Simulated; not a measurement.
## Stack of Nb2CS2 MXene under W2COF MXene, upper layer turned by 180° in a perpendicular field

Aim: how the stack of Nb2CS2 MXene under W2COF MXene, upper layer turned by 180° screens a field along its normal, and what the field does to its bands. A positive field points along +c.

Calculated with an electronic-structure code; plane-wave DFT, LDA, built-in PAW, in the first sound run; inputs show where later runs differ.

## (1) The structure

The cell holds 10 atoms: 2 S, 2 Nb, 2 C, 1 F, 2 W and 1 O. Its edges and angles: a = 3.138 Å, b = 3.138 Å, c = 57.643 Å, α = 90.0°, β = 90.0°, γ = 120.0°. Regions: layer 1: Nb2CS2 MXene, 5 atoms (2 S, 2 Nb and 1 C); layer 2: W2COF MXene, 5 atoms (1 F, 2 W, 1 C and 1 O). Vacuum lies along c.

As a file:

```cif
data_structure
_symmetry_space_group_name_H-M 'P 1'
_symmetry_Int_Tables_number 1
_cell_length_a 3.1380
_cell_length_b 3.1380
_cell_length_c 57.6427
_cell_angle_alpha 90.000
_cell_angle_beta 90.000
_cell_angle_gamma 120.000
_cell_volume 491.56
loop_
_atom_site_label
_atom_site_type_symbol
_atom_site_fract_x
_atom_site_fract_y
_atom_site_fract_z
_atom_site_occupancy
S1 S 0.33333 0.66667 0.38426 1
Nb2 Nb 0.66667 0.33333 0.41467 1
C3 C 0.00000 0.00000 0.43624 1
Nb4 Nb 0.33333 0.66667 0.45780 1
S5 S 0.66667 0.33333 0.48821 1
F6 F 0.00000 0.00000 0.53765 1
W7 W 0.66667 0.33333 0.55371 1
C8 C 0.33333 0.66667 0.57510 1
W9 W 0.00000 0.00000 0.59650 1
O10 O 0.66667 0.33333 0.61574 1
```

## (2) Relaxing the slab

The starting cell is a guess, so the in-plane lattice and the atoms are relaxed first, with the slab cut off from its images along the normal.

Contents of input.yaml:

```yaml
crystal:
  lattice:
    - [3.137992, 0.0, 0.0]
    - [-1.568996, 2.7175807889, 0.0]
    - [0.0, 0.0, 57.6426650905]
  atoms:
    - { symbol: S, position: [0.3333333333, 0.6666666667, 0.3842639816] }
    - { symbol: Nb, position: [0.6666666667, 0.3333333333, 0.4146703233] }
    - { symbol: C, position: [0.0, 0.0, 0.4362365251] }
    - { symbol: Nb, position: [0.3333333333, 0.6666666667, 0.457802727] }
    - { symbol: S, position: [0.6666666667, 0.3333333333, 0.4882090686] }
    - { symbol: F, position: [0.0, 0.0, 0.5376516126] }
    - { symbol: W, position: [0.6666666667, 0.3333333333, 0.5537090716], spin: 1.0 }
    - { symbol: C, position: [0.3333333333, 0.6666666667, 0.5751029944] }
    - { symbol: W, position: [0.0, 0.0, 0.5964969172], spin: 1.0 }
    - { symbol: O, position: [0.6666666667, 0.3333333333, 0.6157360184] }
  periodic: [true, true, false]
magnetization:
  spin_polarized: true
kpoints:
  mp_grid: { grid: [12, 12, 1] }
hamiltonian:
  xc: lda
scf:
  occupations: { method: fermi_dirac, width: 0.05 }
  convergence: { dr2_threshold: 1.0e-09 }
relax:
  f_tol: 0.004
  max_steps: 90
  cell: {}
output:
  write_potential: true
  write_density: true
  volumetric_format: npy
```

Run with:

```console
> dft run input.yaml --threads 4 --pin off --max-ram 12288MiB --backend cpu --events-out ev --progress --plain --runs-dir out
```

Numbers of over 12 decimals in the logs are rounded to 6 here.

The program printed:

```text
Warning: relax.cell: scf.convergence.dr2_threshold = 1e-9 eV is looser than the 1.8352664344e-10 eV advised for a relaxation that steers and ends on the stress (1e-10 eV for each atom of the cell: 10, times the square of relax.cell.stress_2d_tol = 0.05 N/m over 23.3 Å (the atoms' height at the walk's start and 5 Å past either face), 2.142e-2 GPa, over a crystal's default 0.05). What an SCF threshold leaves in a stress goes as its square root, and in the free energy as the threshold itself, and one threshold admits the most on a small cell: [figures from the program's tests cut] Set scf.convergence.dr2_threshold to 1.8352664344e-10 eV or tighter. [rest of the remark cut]
Engine: dft, x86_64-unknown-linux-gnu
Pseudopotentials: kind: paw
Pseudopotential: S, paw, valence charge 6, recommended cutoff 420 eV (normal), S.paw
Pseudopotential: Nb, paw, valence charge 13, recommended cutoff 420 eV (normal), Nb.paw
Pseudopotential: C, paw, valence charge 4, recommended cutoff 420 eV (normal), C.paw
Pseudopotential: F, paw, valence charge 7, recommended cutoff 420 eV (normal), F.paw
Pseudopotential: W, paw, valence charge 14, recommended cutoff 420 eV (normal), W.paw
Pseudopotential: O, paw, valence charge 6, recommended cutoff 420 eV (normal), O.paw
Functional definition: SPW92
  exchange = slater_x
  correlation = pw_c
Crystal: 10 atoms, lattice volume = 491.562 Å³
Basis set: ecut = 420 eV, 9541 PW (Γ)
Bands: 55, of which v1, the nominal top of the filled ones, is band 44 counted from 1 (43 counted from 0)
Symmetry: 6 space group operations
Space group: P3m1 (ITA 156), of the structure as read, at distance tolerance 7.9e-5 Å
Magnetic group: BNS 156.49 (UNI 1279), of the structure as read, at distance tolerance 7.9e-5 Å
k-points: 19 of 144 (time reversal used)
Non-local potential: S, projectors of the file, l = 0: 2, l = 1: 2, l = 2: 2
Non-local potential: Nb, projectors of the file, l = 0: 3, l = 1: 2, l = 2: 2, l = 3: 1
Non-local potential: C, projectors of the file, l = 0: 2, l = 1: 2, l = 2: 1
Non-local potential: F, projectors of the file, l = 0: 2, l = 1: 2, l = 2: 1
Non-local potential: W, projectors of the file, l = 0: 3, l = 1: 2, l = 2: 2, l = 3: 1
Non-local potential: O, projectors of the file, l = 0: 2, l = 1: 2, l = 2: 1
PAW form: soft (Blöchl's): semilocal exchange-correlation on the pseudo side does not see the compensation charge
PAW frozen core: S, regenerated for the run's functional, and the local potential with it (the file was generated under x = pbe(κ = 0.804, μ = 0.219515), c = pbe(β = 0.066725))
PAW frozen core: Nb, regenerated for the run's functional, and the local potential with it (the file was generated under x = pbe(κ = 0.804, μ = 0.219515), c = pbe(β = 0.066725))
PAW frozen core: C, regenerated for the run's functional, and the local potential with it (the file was generated under x = pbe(κ = 0.804, μ = 0.219515), c = pbe(β = 0.066725))
PAW frozen core: F, regenerated for the run's functional, and the local potential with it (the file was generated under x = pbe(κ = 0.804, μ = 0.219515), c = pbe(β = 0.066725))
PAW frozen core: W, regenerated for the run's functional, and the local potential with it (the file was generated under x = pbe(κ = 0.804, μ = 0.219515), c = pbe(β = 0.066725))
PAW frozen core: O, regenerated for the run's functional, and the local potential with it (the file was generated under x = pbe(κ = 0.804, μ = 0.219515), c = pbe(β = 0.066725))
PAW one-centre angular grid: S, 110 points (default); XC on 64 Gauss nodes
PAW one-centre angular grid: Nb, 590 points (default); XC on 64 Gauss nodes
PAW one-centre angular grid: C, 110 points (default); XC on 64 Gauss nodes
PAW one-centre angular grid: F, 110 points (default); XC on 64 Gauss nodes
PAW one-centre angular grid: W, 590 points (default); XC on 64 Gauss nodes
PAW one-centre angular grid: O, 110 points (default); XC on 64 Gauss nodes
Initial density: superposition of atomic densities (neutral atoms: chi_scale 0, normalization atom)
Starting moments: Σ|m| = 2 μB on 2 of 10 sites
Initial wavefunctions: pseudopotential atomic-orbital guess
Functional: x = slater, c = lda
SCF iter   1: F=—  HF=-32729.775356 eV  |F-HF|=—  |Δ(HF+E_count)|=         —  Δρ=3.60e-2 (↑3.60e-2 ↓3.39e-2)  dr2=4.72e1  dr2_m=1.08e-1  M=0.913 μB ∫|m|=0.979 μB  β_m=0.30  ethr=3.10e-3  ⟨swp⟩=14.8  Hψ=15265  notcnv=0
Mixer restart at iter 1: flushing history
preconditioner: auto → LDOS  [metal: Δε(μ)=0.011 eV  Ē_g=9.350 eV  σ=0.050 eV  W_gap=0.05  n_scr=36 (ndim 8)  ℏωp=12.2 eV  f_vac=0.710  D(μ)=5.12/eV (n_scr^D=24)]
spin=Collinear: LDOS preconditioning applied to the charge; magnetization (m = ρ↑ − ρ↓) channel mixes plain (no charge-response kernel on spin).
SCF iter   2: F=—  HF=-32723.143301 eV  |F-HF|=—  |Δ(HF+E_count)|=    6.63e0  Δρ=1.97e-2 (↑1.97e-2 ↓1.81e-2)  dr2=1.58e1  dr2_m=4.97e-2  M=0.945 μB ∫|m|=0.999 μB  β_m=0.45  ethr=3.10e-3  ⟨swp⟩=4.5  Hψ=5361  notcnv=0  defer=52
SCF iter   3: F=—  HF=-32720.641549 eV  |F-HF|=—  |Δ(HF+E_count)|=    2.50e0  Δρ=5.24e-3 (↑5.24e-3 ↓5.00e-3)  dr2=1.12e0  dr2_m=6.57e-3  M=0.964 μB ∫|m|=0.999 μB  β_m=0.56  ethr=3.10e-3  ⟨swp⟩=4.4  Hψ=5929  notcnv=0  defer=57
SCF iter   4: F=—  HF=-32720.586432 eV  |F-HF|=—  |Δ(HF+E_count)|=   5.51e-2  Δρ=1.40e-3 (↑1.40e-3 ↓1.25e-3)  dr2=6.61e-2  dr2_m=1.47e-3  M=0.895 μB ∫|m|=0.927 μB  β_m=0.58  ethr=1.29e-3  ⟨swp⟩=2.9  Hψ=3475  notcnv=0  defer=59
SCF iter   5: F=—  HF=-32720.601327 eV  |F-HF|=—  |Δ(HF+E_count)|=         —  Δρ=1.50e-3 (↑1.39e-3 ↓1.50e-3)  dr2=5.82e-3  dr2_m=8.68e-3  M=0.651 μB ∫|m|=0.676 μB  β_m=0.58  ethr=7.60e-5  ⟨swp⟩=3.2  Hψ=5049  notcnv=0  defer=59
SCF iter   6: F=—  HF=-32720.600645 eV  |F-HF|=—  |Δ(HF+E_count)|=   6.81e-4  Δρ=9.33e-4 (↑8.46e-4 ↓9.33e-4)  dr2=1.06e-3  dr2_m=3.40e-3  M=0.595 μB ∫|m|=0.616 μB  β_m=0.79  ethr=6.69e-6  ⟨swp⟩=3.3  Hψ=4608  notcnv=0  defer=59
SCF iter   7: F=—  HF=-32720.600419 eV  |F-HF|=—  |Δ(HF+E_count)|=   2.26e-4  Δρ=3.39e-4 (↑3.39e-4 ↓3.29e-4)  dr2=8.52e-4  dr2_m=4.21e-4  M=0.482 μB ∫|m|=0.495 μB  β_m=0.73  ethr=1.22e-6  ⟨swp⟩=3.4  Hψ=5086  notcnv=0  defer=59
SCF iter   8: F=—  HF=-32720.600369 eV  |F-HF|=—  |Δ(HF+E_count)|=   4.97e-5  Δρ=2.03e-4 (↑2.03e-4 ↓1.94e-4)  dr2=2.24e-4  dr2_m=1.60e-4  M=0.435 μB ∫|m|=0.445 μB  β_m=0.80  ethr=9.80e-7  ⟨swp⟩=3.2  Hψ=4082  notcnv=0  defer=59
[...]
relax step  10: F+E_penalty+E_count = -32722.95964948 eV  Δ(F+E_penalty+E_count) = +1.250e-4 eV  max|allowed force component| = 3.797e-3 eV/Å  Δτ_max = 0.0017 Å  P = +0.021 N/m  Ω = 501.984 Å³  energy of the carried Pulay correction = -1.510e-4 eV  fix = [c, alpha, beta]  reactions: c +0.000 N/m  (8 SCF iters, accepted)
iter 1 solved again at ethr=2.10e-7 eV; its pass at ethr=3.10e-3 eV (dr2=1.83e-4 eV) is discarded
SCF iter   1: F=—  HF=-32722.960224 eV  |F-HF|=—  |Δ(HF+E_count)|=         —  Δρ=2.26e-6 (↑2.26e-6 ↓2.26e-6)  dr2=9.77e-9  dr2_m=1.84e-12  M=0.000 μB ∫|m|=0.000 μB  β_m=0.65  ethr=2.10e-7  ⟨swp⟩=7.4  Hψ=26782  notcnv=0
eigensolver tolerance schedule: the retry pair's looser diagonalisation over-reported the residual by 18683.59 of it (diagonalisation noise at an unbounded share of the residual, at the tolerance the schedule requests for it); recorded, not acted on — ethr = c·dr2/N_el stays at c = 1.0e-1
preconditioner: auto → LDOS  [metal: Δε(μ)=0.014 eV  Ē_g=8.474 eV  σ=0.050 eV  W_gap=0.07  n_scr=32 (ndim 8)  ℏωp=12.1 eV  f_vac=0.726  D(μ)=3.66/eV (n_scr^D=20)]
spin=Collinear: LDOS preconditioning applied to the charge; magnetization (m = ρ↑ − ρ↓) channel mixes plain (no charge-response kernel on spin).
SCF iter   2: F=—  HF=-32722.959806 eV  |F-HF|=—  |Δ(HF+E_count)|=   4.19e-4  Δρ=9.32e-7 (↑9.32e-7 ↓9.32e-7)  dr2=6.25e-9  dr2_m=2.92e-13  M=0.000 μB ∫|m|=0.000 μB  β_m=0.45  ethr=1.12e-11  ⟨swp⟩=8.2  Hψ=11344  notcnv=0
SCF iter   3: F=—  HF=-32722.959809 eV  |F-HF|=—  |Δ(HF+E_count)|=   3.59e-6  Δρ=6.52e-7 (↑6.52e-7 ↓6.52e-7)  dr2=1.41e-9  dr2_m=1.87e-13  M=0.000 μB ∫|m|=0.000 μB  β_m=0.72  ethr=7.18e-12  ⟨swp⟩=2.6  Hψ=3524  notcnv=0
SCF iter   4: F=-32722.959819 eV  HF=-32722.959819 eV  |F-HF|=3.40e-7  |Δ(HF+E_count)|=   9.72e-6  Δρ=1.24e-7 (↑1.24e-7 ↓1.24e-7)  dr2=2.22e-10  dr2_m=5.27e-15  M=0.000 μB ∫|m|=0.000 μB  ethr=1.15e-12  ⟨swp⟩=16.2  Hψ=21214  notcnv=0
the starting moments were not kept: the SCF closed with an absolute magnetisation of 3.9e-8 μB, where they sum to 2 μB in size (2 sites). That is at most 0.1 of that sum. Measured as dr2_m measures the in/out step, that magnetisation stands 1.1e-16 eV from none, at or under the dr2_threshold of 1.0e-9 eV: it is no larger than a step whose dr2_m would equal this threshold.
SCF 11 converged in 4 iterations: F = -32722.959819 eV  dr2 = 2.22e-10
relax step  11: F+E_penalty+E_count = -32722.95981932 eV  Δ(F+E_penalty+E_count) = -1.698e-4 eV  max|allowed force component| = 3.800e-3 eV/Å  Δτ_max = 0.0000 Å  P = +0.023 N/m  Ω = 501.984 Å³  fix = [c, alpha, beta]  reactions: c +0.000 N/m  stress off target by 2.28e-2 N/m on what of the cell is left free  SCF on the basis re-selected at this cell (its energy is not comparable with the rows above)  (4 SCF iters)
basis re-selected at this cell: Δ(F+E_penalty+E_count) = -1.698e-4 eV, ΔP = +0.002 N/m vs the last step (what re-selecting the basis moved, of the pressure what is left beyond the Pulay correction that the steps carried, after the strain that the cell walked since its last selection, with what the two solves' SCF thresholds leave and, on support functions, any second-order correction that the steps lacked; it is no m [...]
WARN: The output density's exchange-correlation potential varies sharply where the density is thin. Do not read a vacuum level from v_tot or v_xc, or from such a field of the output density. On a cell that repeats whose density bears no net charge and no dipole along the vacuum's axis use v_es (v_loc + v_h of the components); under efield.dipole_correction with no amplitude use v_es + v_field, which holds any externa [...]
SCF converged after 4 iterations
Magnetization: 0.0000 μB (43.5000 up, 43.5000 down)
Absolute magnetization: 0.0000 μB (∫|ρ↑−ρ↓|, with the PAW one-centre terms)
Spin contamination: 0.0000 ħ² per cell (⟨S²⟩ above its minimum at these occupations)
Per-site moments (μB) at R_I (Å): [(-3.985596557928425e-10, 1.017657), (2.2053895974301937e-9, 0.901161), (-2.342274332819802e-9, 0.901161), (-1.2796773412758912e-9, 0.901822), (4.466529429134716e-10, 1.017067), (1.895901147103435e-9, 0.942664), (-1.361673710818029e-9, 0.837196), (-8.543959255663333e-11, 0.837196), (5.05871772802175e-9, 0.865935), (1.466413808738849e-9, 0.865935)]
Free energy (F): -32722.959819 eV
Harris-Foulkes:  -32722.959819 eV  (|F-HF|=3.40e-7)
Internal energy: -32722.931389 eV  (E = F + TS)
E sigma→0 (E₀):  -32722.945604 eV
Entropy (-TS):   -0.028431 eV (-2.843 meV/atom)
Fermi energy:    -5.750594 eV
--- Per-component energies (eV) ---
  E_band       = -2256.094437
  E_kinetic    = 2477.762193
  E_local      = -761349.943445  (includes V_loc(G=0)·N_el)
  E_nonlocal   = 498.855552
  E_hartree    = 379062.880597
  E_xc         = -1322.835198
  E_vxc        = -1398.506638  (∫ρ·V_xc dr)
  E_paw        = -24203.682443  (= ΣΔE_a)
  E_vpaw       = -610.031260  (= ΣTr[D̂ρ^β])
  E_aug_tail   = 0.004420  (compensation charges beyond the density's cutoff)
  E_ewald      = 372111.967008
  E_core_change = 2.059928  (= ΣΔE_core)
  E_smearing   = -0.028431  (= −TS)
  E_closure    = 0.000000  (closes the sum)
  Σ components = -32722.959819   (vs F -32722.959819, Δ=0.00e0)
--- Forces (eV/Å), atoms counted from 1 ---
  atom   1  S     -0.00000000    -0.00000000     0.00088696
  atom   2  Nb     0.00000000     0.00000000    -0.00398557
  atom   3  C      0.00000000     0.00000000     0.00015443
  atom   4  Nb    -0.00000000    -0.00000000     0.00355651
  atom   5  S      0.00000000     0.00000000    -0.00140841
  atom   6  F     -0.00000000     0.00000000     0.00243215
  atom   7  W     -0.00000000    -0.00000000    -0.00273328
  atom   8  C      0.00000000     0.00000000     0.00097872
  atom   9  W      0.00000000     0.00000000    -0.00373069
  atom  10  O     -0.00000000    -0.00000000     0.00199760
  max |Σ_I F_I| component: 1.85e-3 eV/Å
--- 2D stress c σ (N/m, compression-positive) ---
        0.022846       0.000000       0.000000
        0.000000       0.022846       0.000000
        0.000000       0.000000       0.000000
  P = ½ c Tr σ = 0.0228 N/m
--- Band table (eV; the first three rows and the last of 38) ---
  k-point 0 ↑: bands = [... 40 lower, -6.4760, -6.4760, -6.3754, -6.0632, -5.6131, -5.6131, -4.8430, -4.3753, ... 7 higher]
  k-point 1 ↑: bands = [... 40 lower, -7.0039, -6.8486, -6.4448, -6.1514, -5.4397, -5.3806, -4.7985, -4.3002, ... 7 higher]
  k-point 2 ↑: bands = [... 40 lower, -7.5375, -7.1523, -6.8349, -6.2736, -5.2452, -5.2375, -4.6103, -4.1775, ... 7 higher]
  k-point 18 ↓: bands = [... 40 lower, -7.1824, -7.0634, -6.6049, -5.0811, -4.7370, -4.7115, -4.5659, -3.4051, ... 7 higher]
  the weakly bound empty levels are not read free of the cell's end (no_gap_told)
--- Relaxed structure (9 steps of the walk, 9 accepted, 2 SCFs on fresh bases) ---
  F+E_penalty+E_count = -32722.95981932 eV   max|allowed force component| = 3.800e-3 eV/Å   (the final SCF, on the basis selected at the relaxed cell)
  cell:  # Å, volume = 501.9839 Å³
    - [3.171083, 0, 0]
    - [-1.585541, 2.746238, 0]
    - [0, 0, 57.6426650905]
  atoms:
    - { symbol: S, position: [0.333333, 0.666667, 0.390196] }
    - { symbol: Nb, position: [0.666667, 0.333333, 0.418883] }
    - { symbol: C, position: [-2.775557561562849e-17, -2.2204460492582758e-17, 0.439561] }
    - { symbol: Nb, position: [0.333333, 0.666667, 0.460290] }
    - { symbol: S, position: [0.666667, 0.333333, 0.488940] }
    - { symbol: F, position: [-2.775557561562891e-17, -2.220446049258394e-17, 0.532616] }
    - { symbol: W, position: [0.666667, 0.333333, 0.556342] }
    - { symbol: C, position: [0.333333, 0.666667, 0.571538] }
    - { symbol: W, position: [-2.7755575615628892e-17, -2.2204460492583892e-17, 0.591849] }
    - { symbol: O, position: [0.666667, 0.333333, 0.609666] }
```

Run time: 5.4 min. Hardware: 4 threads of Intel Xeon Platinum 8488C (Sapphire Rapids), shared host; peak memory 1.5 GiB.

Step by step:

| step | energy less that of the first step (eV) | largest force component (eV/Å) | volume (Å³) |
| --- | --- | --- | --- |
| 1 | 0.0000 | 7.5740 | 491.56 |
| 2 | -1.7866 | 5.0406 | 490.85 |
| 3 | -2.1063 | 3.3158 | 494.41 |
| 4 | -2.2971 | 0.6107 | 509.84 |
| 5 | -2.3475 | 0.2721 | 501.07 |
| 6 | -2.3518 | 0.0378 | 501.74 |
| 7 | -2.3520 | 0.0134 | 501.69 |
| 8 | -2.3520 | 0.0037 | 501.74 |
| 9* | -2.3592 | 0.0046 | 501.74 |
| 10 | -2.3590 | 0.0038 | 501.98 |
| 11* | -2.3592 | 0.0038 | 501.98 |

Relaxation steps marked * repeat the geometry before them on a plane-wave basis chosen anew for their cell, so energy and pressure can jump there.

The run keeps the 6 symmetry operations that it works with, so distortions that break them were not tested.

| cell as run | before | after | change |
| --- | --- | --- | --- |
| a (Å) | 3.138 | 3.171 | +1.1 % |
| b (Å) | 3.138 | 3.171 | +1.1 % |

The atoms that moved most (Å, along periodic axes as changes of fractional coordinates times the final cell, across vacuum about the mean position):

| atom | dx | dy | dz | length |
| --- | --- | --- | --- | --- |
| O10 | 0.000 | 0.000 | -0.350 | 0.350 |
| S1 | 0.000 | 0.000 | 0.342 | 0.342 |
| F6 | 0.000 | 0.000 | -0.290 | 0.290 |
| W9 | 0.000 | 0.000 | -0.268 | 0.268 |
| Nb2 | 0.000 | 0.000 | 0.243 | 0.243 |
| C8 | 0.000 | 0.000 | -0.206 | 0.206 |
| C3 | 0.000 | 0.000 | 0.192 | 0.192 |
| W7 | 0.000 | 0.000 | 0.152 | 0.152 |

Numbers from this step:

```yaml
energy_at_zero_smearing: -32722.9456 eV
```

The lattice constant a goes from 3.138 to 3.171 Å.

[end of part 1 of 4]

[Logs are printed without paths, hosts, clocks, repeated set-up lines and the standing remarks that a program may print on its own settings, such as how far it seeks lower states.]

[Hosts, paths, dates, database ids (printed as entryN), source tags and the programs' standing remarks are cut or masked in the printed files.]

[Maps of the electrostatic potential energy from the program leave out the sawtooth potential of an applied field or a dipole correction, so their vacuum need not be flat; planar profiles and work functions include it.]
